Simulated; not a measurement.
# I on Mo(100): change of the work function, part 2 of 5

Aim: the work function of Mo(100) at several coverages of I (hollow site), and the dipole that each adsorbate carries.

Plane-wave DFT, PBE, built-in PAW (the session's first sound run).

So far, work function, upper face (eV): step 2 (the clean slab) 3.90.

## (3) The covered slab, k-mesh 5×5×1, coverage 0.25 ML

System of this step: Mo20I (I/Mo(100)). The cell holds 21 atoms: 20 Mo and 1 I. Its edges and angles: a = 6.300 Å, b = 6.300 Å, c = 26.274 Å, α = 90.0°, β = 90.0°, γ = 90.0°. Vacuum lies along c.

The clean slab as it ended is repeated in the plane and the adsorbate is set on one face; the cell's size fixes the coverage, and the k-mesh shrinks with it to keep the sampling density about even. Adsorbate and upper layers relax, since the dipole depends on the height.

input.yaml reads:

```yaml
crystal:
  lattice:
    - [6.3, 0.0, 0.0]
    - [0.0, 6.3, 0.0]
    - [0.0, 0.0, 26.2737762491]
  atoms:
    - { symbol: Mo, position: [0.0, 0.0, 0.342546877] }
    - { symbol: Mo, position: [0.25, 0.25, 0.4024925804] }
    - { symbol: Mo, position: [0.0, 0.0, 0.4613388047] }
    - { symbol: Mo, position: [0.25, 0.25, 0.5239220615] }
    - { symbol: Mo, position: [0.0, 0.0, 0.5766817405] }
    - { symbol: Mo, position: [0.0, 0.5, 0.342546877] }
    - { symbol: Mo, position: [0.25, 0.75, 0.4024925804] }
    - { symbol: Mo, position: [0.0, 0.5, 0.4613388047] }
    - { symbol: Mo, position: [0.25, 0.75, 0.5239220615] }
    - { symbol: Mo, position: [0.0, 0.5, 0.5766817405] }
    - { symbol: Mo, position: [0.5, 0.0, 0.342546877] }
    - { symbol: Mo, position: [0.75, 0.25, 0.4024925804] }
    - { symbol: Mo, position: [0.5, 0.0, 0.4613388047] }
    - { symbol: Mo, position: [0.75, 0.25, 0.5239220615] }
    - { symbol: Mo, position: [0.5, 0.0, 0.5766817405] }
    - { symbol: Mo, position: [0.5, 0.5, 0.342546877] }
    - { symbol: Mo, position: [0.75, 0.75, 0.4024925804] }
    - { symbol: Mo, position: [0.5, 0.5, 0.4613388047] }
    - { symbol: Mo, position: [0.75, 0.75, 0.5239220615] }
    - { symbol: Mo, position: [0.5, 0.5, 0.5766817405] }
    - { symbol: I, position: [0.25, 0.25, 0.657453123] }
kpoints:
  mp_grid: { grid: [5, 5, 1] }
hamiltonian:
  xc: pbe
scf:
  occupations: { method: fermi_dirac, width: 0.1 }
  convergence: { dr2_threshold: 1.0e-08 }
efield:
  axis: 3
  dipole_correction: true
  ramp_position: 0.97
  ramp_width: 0.06
relax:
  f_tol: 0.02
  max_steps: 60
  constraints: [{ sites: [0, 1, 5, 6, 10, 11, 15, 16] }]
output:
  bader: true
  dos: { projected: true, e_range: [-8, 4] }
  write_potential: true
  write_density: true
  volumetric_format: npy
  elf: true
```

On the command line:

```console
$ dft run input.yaml --threads 4 --pin off --max-ram 12288MiB --backend cpu --events-out ev --progress --plain --runs-dir out
```

Numbers of over 12 decimals in the logs are rounded to 6 here.

Output:

```text
[...]
Crystal: 21 atoms, lattice volume = 1042.806 Å³
Basis set: ecut = 420 eV, 20435 PW (Γ), exchange–correlation on 90×90×360 points (8 copies of the dense FFT grid, shifted against one another)
Bands: 179, of which v1, the nominal top of the filled ones, is band 149 counted from 1 (148 counted from 0)
Symmetry: 8 space group operations
[...]
k-points: 6 of 25
[...]
SCF iter   1: F=—  HF=-106619.609832 eV  |F-HF|=—  |Δ(HF+E_count)|=         —  Δρ=8.76e-3  dr2=3.88e0  ethr=1.77e-3  p=0.061 e·Å  D=1.05e-2 V/Å  ΔV_dip=-0.28 eV  dr2_dipole=1.23e-1  V_vac-E_F(+/−)=3.73/4.01 eV  ⟨swp⟩=9.8  Hψ=5428  notcnv=0
[...]
SCF iter  11: F=-106619.385585 eV  HF=-106619.385585 eV  |F-HF|=1.76e-9  |Δ(HF+E_count)|=   1.19e-8  Δρ=4.82e-7  dr2=6.79e-9  ethr=3.37e-12  p=-0.026 e·Å  D=-4.45e-3 V/Å  ΔV_dip=0.12 eV  dr2_dipole=4.47e-12  V_vac-E_F(+/−)=4.12/4.00 eV  ⟨swp⟩=11.8  Hψ=7984  notcnv=0
SCF 1 converged in 11 iterations: F = -106619.385585 eV  dr2 = 6.79e-9
[...]
relax step   1: F+E_penalty+E_count = -106619.38558525 eV  Δ(F+E_penalty+E_count) = +0.000e0 eV  max|allowed force component| = 7.802e-1 eV/Å  Δτ_max = 0.0000 Å  (11 SCF iters, accepted)
[...]
SCF iter  10: F=-106619.549355 eV  HF=-106619.549355 eV  |F-HF|=1.01e-8  |Δ(HF+E_count)|=   3.78e-8  Δρ=6.96e-7  dr2=8.01e-9  ethr=3.37e-12  p=0.003 e·Å  D=5.69e-4 V/Å  ΔV_dip=-0.01 eV  dr2_dipole=2.33e-10  V_vac-E_F(+/−)=3.98/3.99 eV  ⟨swp⟩=10.8  Hψ=8659  notcnv=0
SCF 2 converged in 10 iterations: F = -106619.549355 eV  dr2 = 8.01e-9
relax step   2: F+E_penalty+E_count = -106619.54935458 eV  Δ(F+E_penalty+E_count) = -1.638e-1 eV  max|allowed force component| = 9.447e-1 eV/Å  Δτ_max = 0.1519 Å  (10 SCF iters, accepted)
SCF iter   1: F=—  HF=-106619.618757 eV  |F-HF|=—  |Δ(HF+E_count)|=         —  Δρ=2.30e-3  dr2=1.62e-1  ethr=5.96e-4  p=0.003 e·Å  D=5.69e-4 V/Å  ΔV_dip=-0.01 eV  dr2_dipole=1.54e-2  V_vac-E_F(+/−)=3.98/4.00 eV  ⟨swp⟩=3.5  Hψ=1911  notcnv=0
[...]
SCF iter   9: F=-106619.607303 eV  HF=-106619.607303 eV  |F-HF|=6.69e-9  |Δ(HF+E_count)|=   1.81e-8  Δρ=4.38e-7  dr2=3.67e-9  ethr=3.37e-12  p=0.010 e·Å  D=1.81e-3 V/Å  ΔV_dip=-0.05 eV  dr2_dipole=5.28e-11  V_vac-E_F(+/−)=3.94/3.99 eV  ⟨swp⟩=8.2  Hψ=7647  notcnv=0
SCF 3 converged in 9 iterations: F = -106619.607303 eV  dr2 = 3.67e-9
relax step   3: F+E_penalty+E_count = -106619.60730300 eV  Δ(F+E_penalty+E_count) = -5.795e-2 eV  max|allowed force component| = 2.687e-1 eV/Å  Δτ_max = 0.0411 Å  (9 SCF iters, accepted)
[...]
relax step   4: F+E_penalty+E_count = -106619.61260310 eV  Δ(F+E_penalty+E_count) = -5.300e-3 eV  max|allowed force component| = 1.247e-1 eV/Å  Δτ_max = 0.0202 Å  (9 SCF iters, accepted)
[...]
relax step   5: F+E_penalty+E_count = -106619.61437675 eV  Δ(F+E_penalty+E_count) = -1.774e-3 eV  max|allowed force component| = 2.848e-2 eV/Å  Δτ_max = 0.0167 Å  (8 SCF iters, accepted)
SCF iter   1: F=—  HF=-106619.615125 eV  |F-HF|=—  |Δ(HF+E_count)|=         —  Δρ=1.85e-4  dr2=4.89e-4  ethr=2.39e-6  p=0.010 e·Å  D=1.65e-3 V/Å  ΔV_dip=-0.04 eV  dr2_dipole=4.35e-5  V_vac-E_F(+/−)=3.95/3.99 eV  ⟨swp⟩=2.0  Hψ=1690  notcnv=0
[...]
SCF iter   7: F=-106619.614533 eV  HF=-106619.614533 eV  |F-HF|=1.02e-10  |Δ(HF+E_count)|=   1.87e-8  Δρ=2.71e-7  dr2=2.19e-9  ethr=3.37e-12  p=0.010 e·Å  D=1.81e-3 V/Å  ΔV_dip=-0.05 eV  dr2_dipole=2.87e-10  V_vac-E_F(+/−)=3.94/3.99 eV  ⟨swp⟩=9.3  Hψ=6907  notcnv=0
SCF 6 converged in 7 iterations: F = -106619.614533 eV  dr2 = 2.19e-9
relax step   6: F+E_penalty+E_count = -106619.61453290 eV  Δ(F+E_penalty+E_count) = -1.561e-4 eV  max|allowed force component| = 3.532e-3 eV/Å  Δτ_max = 0.0033 Å  (7 SCF iters, accepted)
NSCF: frozen V_eff on 6 k-points
[...]
SCF converged after 7 iterations
Free energy (F): -106619.614533 eV
[...]
Internal energy: -106618.803394 eV  (E = F + TS)
E sigma→0 (E₀):  -106619.208963 eV
Entropy (-TS):   -0.811139 eV (-38.626 meV/atom)
Fermi energy:    4.024186 eV
Dipole field:    D = 0.001797 V/Å  (p = 0.010355 e·Å, saw-weighted, corrected)
Work function:   Φ+ = 3.9421 eV   Φ− = 3.9893 eV
[...]
--- Forces (eV/Å), atoms counted from 1 ---
  atom   1  Mo     0.03160355     0.03160355     1.09732194
  atom   2  Mo     0.00000000     0.00000000    -1.18337811
  atom   3  Mo     0.00107035     0.00107035    -0.00060045
  atom   4  Mo     0.00000000     0.00000000    -0.00105559
  atom   5  Mo    -0.00093277    -0.00093277     0.00353179
  atom   6  Mo     0.03160355    -0.03160355     1.09732194
  atom   7  Mo     0.00000000     0.00000000    -1.10495886
  atom   8  Mo     0.00107035    -0.00107035    -0.00060045
  atom   9  Mo    -0.00000000     0.00000000    -0.00118297
  atom  10  Mo    -0.00093277     0.00093277     0.00353179
  atom  11  Mo    -0.03160355     0.03160355     1.09732194
  atom  12  Mo    -0.00000000     0.00000000    -1.10495886
  atom  13  Mo    -0.00107035     0.00107035    -0.00060045
  atom  14  Mo    -0.00000000     0.00000000    -0.00118297
  atom  15  Mo     0.00093277    -0.00093277     0.00353179
  atom  16  Mo    -0.03160355    -0.03160355     1.09732194
  atom  17  Mo    -0.00000000     0.00000000    -0.99951976
  atom  18  Mo    -0.00107035    -0.00107035    -0.00060045
  atom  19  Mo     0.00000000     0.00000000    -0.00268566
  atom  20  Mo     0.00093277     0.00093277     0.00353179
  atom  21  I     -0.00000000     0.00000000    -0.00207906
  max |Σ_I F_I| component: 1.13e-5 eV/Å
--- Band table (eV; the first three rows and the last of 6) ---
  k-point 0: bands = [... 145 lower, 3.8728, 3.9069, 3.9528, 3.9528, 3.9551, 4.2675, 4.3003, 4.6917, ... 26 higher]
  k-point 1: bands = [... 145 lower, 3.9294, 4.0101, 4.0467, 4.1169, 4.1206, 4.2123, 4.4888, 4.5265, ... 26 higher]
  k-point 2: bands = [... 145 lower, 3.7224, 3.8960, 3.9944, 4.1829, 4.2991, 4.3294, 4.4320, 4.5282, ... 26 higher]
  k-point 5: bands = [... 145 lower, 3.6527, 3.6819, 3.8963, 3.8994, 3.9723, 3.9794, 4.0287, 4.0524, ... 26 higher]
--- Relaxed structure (6 steps of the walk, 6 accepted, 0 SCFs on fresh bases) ---
  F+E_penalty+E_count = -106619.61453290 eV   max|allowed force component| = 3.532e-3 eV/Å
  atoms:
    - { symbol: Mo, position: [0.0, 0.0, 0.342546877] }
    - { symbol: Mo, position: [0.25, 0.25, 0.4024925804] }
    - { symbol: Mo, position: [-0.00241884, -0.00241884, 0.461584] }
    - { symbol: Mo, position: [0.25, 0.25, 0.520120] }
    - { symbol: Mo, position: [0.015075, 0.015075, 0.578288] }
    - { symbol: Mo, position: [0.0, 0.5, 0.342546877] }
    - { symbol: Mo, position: [0.25, 0.75, 0.4024925804] }
    - { symbol: Mo, position: [-0.00241884, 0.502419, 0.461584] }
    - { symbol: Mo, position: [0.25, 0.75, 0.523717] }
    - { symbol: Mo, position: [0.015075, 0.484925, 0.578288] }
    - { symbol: Mo, position: [0.5, 0.0, 0.342546877] }
    - { symbol: Mo, position: [0.75, 0.25, 0.4024925804] }
    - { symbol: Mo, position: [0.502419, -0.00241884, 0.461584] }
    - { symbol: Mo, position: [0.75, 0.25, 0.523717] }
    - { symbol: Mo, position: [0.484925, 0.015075, 0.578288] }
    - { symbol: Mo, position: [0.5, 0.5, 0.342546877] }
    - { symbol: Mo, position: [0.75, 0.75, 0.4024925804] }
    - { symbol: Mo, position: [0.502419, 0.502419, 0.461584] }
    - { symbol: Mo, position: [0.75, 0.75, 0.525469] }
    - { symbol: Mo, position: [0.484925, 0.484925, 0.578288] }
    - { symbol: I, position: [0.25, 0.25, 0.657014] }
--- Bader charges: 21 sites ---
  site symbol  charge [e]  shift [e]
     0     Mo     -0.0709     0.0000
     1     Mo      0.0427     0.0000
     2     Mo      0.0675     0.0000
     3     Mo      0.1133     0.0001
     4     Mo      0.0458     0.0000
     5     Mo     -0.0709     0.0000
     6     Mo      0.0357     0.0000
     7     Mo      0.0675     0.0000
     8     Mo      0.0332     0.0000
     9     Mo      0.0458     0.0000
    10     Mo     -0.0709     0.0000
    11     Mo      0.0357     0.0000
    12     Mo      0.0675     0.0000
    13     Mo      0.0332     0.0000
    14     Mo      0.0458     0.0000
    15     Mo     -0.0709     0.0000
    16     Mo      0.0417     0.0000
    17     Mo      0.0675     0.0000
    18     Mo     -0.0160     0.0000
    19     Mo      0.0458     0.0000
    20      I     -0.4891     0.0001
  estimated error of the sums over rays = 9.8e-4 e
```

It took 4.6 min on 4 threads of Arm Neoverse V2, shared host; peak memory 4 GiB.

Step by step:

```
step  energy less that of the first step (eV)  largest force component (eV/Å)
   1                                   0.0000                          0.7802
   2                                  -0.1638                          0.9447
   3                                  -0.2217                          0.2687
   4                                  -0.2270                          0.1247
   5                                  -0.2288                          0.0285
   6                                  -0.2289                          0.0035
```

The run keeps the 8 symmetry operations that it works with, so distortions that break them were not tested.

The atoms that moved most (Å):

```
atom      dx      dy      dz  length
 Mo5   0.095   0.095   0.042   0.141
Mo15  -0.095   0.095   0.042   0.141
Mo10   0.095  -0.095   0.042   0.141
Mo20  -0.095  -0.095   0.042   0.141
 Mo4   0.000   0.000  -0.100   0.100
Mo19   0.000   0.000   0.041   0.041
Mo18   0.015   0.015   0.006   0.022
Mo13   0.015  -0.015   0.006   0.022
```

The relaxed structure:

```xyz
21
Lattice="6.3000 0.0000 0.0000 0.0000 6.3000 0.0000 0.0000 0.0000 26.2738" Properties=species:S:1:pos:R:3
Mo    0.0000    0.0000    9.0000
Mo    1.5750    1.5750   10.5750
Mo   -0.0152   -0.0152   12.1276
Mo    1.5750    1.5750   13.6655
Mo    0.0950    0.0950   15.1938
Mo    0.0000    3.1500    9.0000
Mo    1.5750    4.7250   10.5750
Mo   -0.0152    3.1652   12.1276
Mo    1.5750    4.7250   13.7600
Mo    0.0950    3.0550   15.1938
Mo    3.1500    0.0000    9.0000
Mo    4.7250    1.5750   10.5750
Mo    3.1652   -0.0152   12.1276
Mo    4.7250    1.5750   13.7600
Mo    3.0550    0.0950   15.1938
Mo    3.1500    3.1500    9.0000
Mo    4.7250    4.7250   10.5750
Mo    3.1652    3.1652   12.1276
Mo    4.7250    4.7250   13.8060
Mo    3.0550    3.0550   15.1938
I     1.5750    1.5750   17.2622
```

Numbers from this step:

```
energy at zero smearing        : -106619.2090 eV
work function, upper face      : 3.942 eV
work function, lower face      : 3.989 eV
dipole along the normal        : 0.01036 e·Å
step between the vacuum levels : -0.04721 eV
```

Running mean over 1.575 Å of the planar mean; the ramp of the sawtooth is left out. The electron's electrostatic potential energy less the Fermi level by z:

z (Å), electron's electrostatic potential energy less the Fermi level (eV) and a bar from the least value:
```
      3.5        4.0 ##############################
      4.0        4.0 ##############################
      4.5        4.0 ##############################
      5.0        4.0 ##############################
      5.5        4.0 ##############################
      6.0        3.9 ##############################
      6.5        3.7 ##############################
      7.0        3.3 #############################
      7.5        1.7 ##########################
      8.0       -2.5 ###################
      8.5       -8.2 ##########
      9.0      -11.5 ####
      9.5      -12.3 ###
     10.0      -12.5 ##
     10.5      -12.7 ##
     11.0      -13.0 ##
     11.5      -13.1 #
     12.0      -12.9 ##
     12.5      -12.5 ##
     13.0      -12.3 ###
     13.5      -12.6 ##
     14.0      -13.5 #
     14.5      -13.9 
     15.0      -13.0 ##
     15.5      -10.3 ######
     16.0       -5.5 ##############
     16.5       -0.9 ######################
     17.0        0.9 #########################
     17.5        1.5 ##########################
     18.0        2.3 ###########################
     18.5        3.1 ############################
     19.0        3.7 #############################
     19.5        3.9 ##############################
     20.0        3.9 ##############################
     20.5        3.9 ##############################
     21.0        3.9 ##############################
     21.5        3.9 ##############################
     22.0        3.9 ##############################
     22.5        3.9 ##############################
     23.0        3.9 ##############################
```

The density of states has structure finer than the step of the table below, so its rows give means over 0.25 eV, whole bins alone (the curve runs from -8 to 1.8 eV). Peaks (eV: height): -4.240: 49.0, -2.860: 56.0, -2.740: 51.8, -2.410: 57.0, -0.720: 47.0, 0.090: 50.3, 1.500: 47.5.

Density of states against energy, zero at the Fermi level; means over each step:

```
energy (eV)  density of states (states/eV a cell)
      -6.75                                     0
      -6.50                                 0.386
      -6.25                                  1.44
      -6.00                                  1.43
      -5.75                                  2.65
      -5.50                                  1.53
      -5.25                                  7.00
      -5.00                                  7.37
      -4.75                                  23.4
      -4.50                                  23.4
      -4.25                                  21.8
      -4.00                                  19.3
      -3.75                                  16.5
      -3.50                                  31.6
      -3.25                                  31.3
      -3.00                                  21.9
      -2.75                                  33.9
      -2.50                                  22.5
      -2.25                                  23.9
      -2.00                                  31.5
      -1.75                                  27.4
      -1.50                                  22.0
      -1.25                                  25.0
      -1.00                                  20.1
      -0.75                                  27.4
      -0.50                                  21.4
      -0.25                                  13.8
       0.00                                  31.4
       0.25                                  20.1
       0.50                                  18.7
       0.75                                  19.8
       1.00                                  28.9
       1.25                                  30.6
       1.50                                  34.2
```

Projected DOS per atom over height of the atomic layer and energy from the Fermi level. Layers: Mo4 Mo4 Mo4 Mo4 Mo4 I from below.

Ten even steps from '_' (0.00 states/eV) to '@' (4.17 states/eV), each cell a mean:
```
====------__
==----::::__
--..::..::__
==..::..--__
==......::__
++....::==__
--......--__
::::::::::__
----::----..
::--::--::..
::==--==::..
--====----..
..::::::..__
..--==::..--
__::--::..@@
__________++
__________..
____________
____________
____________
____________
____________
```
Columns: height of the atomic layer (Å) from 9 to 17.3 (not evenly spaced); rows upwards: energy from the Fermi level (eV) from -7.96 to 1.75.

Valence density in the ca plane at fractional y = 0.250, with atoms of Mo and I within 0.2 Å of it. It is the smooth field of the valence electrons, not physical close to the nuclei.

Values in e/Å³, 9 rows by 16 columns, each cell a mean:
```
 0  0  1  0  0  0  0  0  0  0  0  0  0  0  0  0
 0  1  4  1  0  4  2  0  0  0  0  0  0  0  0  0
 0  1  5  1  0  5  2  0  0  0  0  0  0  0  0  0
 0  0  1  0  0  1  1  0  0  0  0  0  0  0  0  0
 0  0  0  0  0  0  0  0  0  0  0  0  0  0  0  0
 0  0  2  1  0  2  1  0  1  2  0  0  0  0  0  0
 0  1  6  1  1  6  2  0  3 11  0  0  0  0  0  0
 0  1  3  1  0  3  1  0  1  3  0  0  0  0  0  0
 0  0  0  0  0  0  0  0  0  0  0  0  0  0  0  0
```
Columns run along c (16.0 Å, from fractional 0.31 to 0.92 of the cell), rows up along a (6.3 Å). Atoms in or near the plane, at fractional coordinates: Mo at (0.40, 0.25), Mo at (0.52, 0.25), Mo at (0.40, 0.75), Mo at (0.52, 0.75), I at (0.66, 0.25).

ELF in the ca plane at fractional y = 0.250, with atoms of Mo and I within 0.2 Å of it. It is the smooth field of the valence electrons, not physical close to the nuclei.

Values, 9 rows by 16 columns, each cell a mean:
```
0.36 0.37 0.24 0.37 0.40 0.24 0.36 0.39 0.23 0.21 0.12 0.02 0.00 0.00 0.00 0.00
0.38 0.33 0.63 0.35 0.30 0.61 0.42 0.40 0.21 0.04 0.01 0.00 0.00 0.00 0.00 0.00
0.38 0.33 0.62 0.35 0.29 0.61 0.43 0.38 0.21 0.03 0.00 0.00 0.00 0.00 0.00 0.00
0.36 0.35 0.30 0.35 0.38 0.29 0.35 0.41 0.21 0.14 0.07 0.01 0.00 0.00 0.00 0.00
0.35 0.40 0.28 0.42 0.42 0.29 0.42 0.34 0.44 0.61 0.44 0.10 0.01 0.00 0.00 0.00
0.38 0.33 0.44 0.34 0.35 0.43 0.35 0.31 0.58 0.60 0.72 0.27 0.02 0.00 0.00 0.00
0.39 0.33 0.59 0.36 0.31 0.59 0.39 0.28 0.43 0.36 0.75 0.37 0.03 0.00 0.00 0.00
0.39 0.33 0.56 0.34 0.34 0.54 0.36 0.30 0.55 0.53 0.74 0.30 0.03 0.00 0.00 0.00
0.35 0.39 0.26 0.41 0.41 0.26 0.40 0.33 0.50 0.67 0.54 0.14 0.01 0.00 0.00 0.00
```
Columns run along c (16.0 Å, from fractional 0.31 to 0.92 of the cell), rows up along a (6.3 Å). Atoms in or near the plane, at fractional coordinates: Mo at (0.40, 0.25), Mo at (0.52, 0.25), Mo at (0.40, 0.75), Mo at (0.52, 0.75), I at (0.66, 0.25).

Electrostatic potential energy in the ca plane at fractional y = 0.250, with atoms of Mo and I within 0.2 Å of it. With pseudopotentials it is smooth inside the atoms' cores, unlike the true potential.

Values in eV, 9 rows by 16 columns, each cell a mean:
```
  6   4  -5   3   4  -5   1   5   7   7   8   8   8   8   8   8
  8  -9 -55 -12  -2 -51 -23   7   8   8   8   8   8   8   8   8
  8 -12 -62 -15  -3 -58 -28   7   8   8   8   8   8   8   8   8
  6   2 -14   1   4 -12  -2   6   7   8   8   8   8   8   8   8
  5   5   3   5   5   3   4   4   5   4   7   8   8   8   8   8
  7  -1 -29  -3   1 -28  -6   4  -7 -11   3   8   8   8   8   8
  8 -14 -66 -18  -9 -64 -25   5  -8   1  -3   8   8   8   8   8
  7  -4 -41  -6  -2 -40 -11   4  -9 -10   1   8   8   8   8   8
  5   5   1   4   4   1   3   4   3   1   7   8   8   8   8   8
```
Columns run along c (16.0 Å, from fractional 0.31 to 0.92 of the cell; values clipped at the 3rd and 97th percentile), rows up along a (6.3 Å). Atoms in or near the plane, at fractional coordinates: Mo at (0.40, 0.25), Mo at (0.52, 0.25), Mo at (0.40, 0.75), Mo at (0.52, 0.75), I at (0.66, 0.25).

The relaxation took 6 steps and lowered the energy by 0.23 eV; the largest force on the free atoms ends at 0.0035 eV/Å.

By hand: a sheet of dipoles makes a step −p/(ε₀A) in the electron's potential. With e/ε₀ = 180.95 V·Å, p = 0.01036 e·Å and A = 39.69 Å², that is −180.95 × (0.01036) / 39.69 = -0.047 eV, and the two vacuum levels of the run differ by -0.047 eV.

The covered face has 3.94 eV, +0.05 eV against the clean one; the bare back face has moved by -0.00 eV, a measure of how thin the slab is.

(Continued in part 3 of 5.)

[Logs are printed without paths, hosts, clocks, repeated set-up lines and the standing remarks that a program may print on its own settings, such as how far it seeks lower states.]

[Hosts, paths, dates, database ids (printed as entryN), source tags and the programs' standing remarks are cut or masked in the printed files.]

[Maps of the electrostatic potential energy from the program leave out the sawtooth potential of an applied field or a dipole correction, so their vacuum need not be flat; planar profiles and work functions include it.]

[The density of states shown here was stored with 400 of the rows of the run's finer table, so its peaks can read low, often by over a quarter, or be missed, and its means over a window can be off by a tenth or more.]
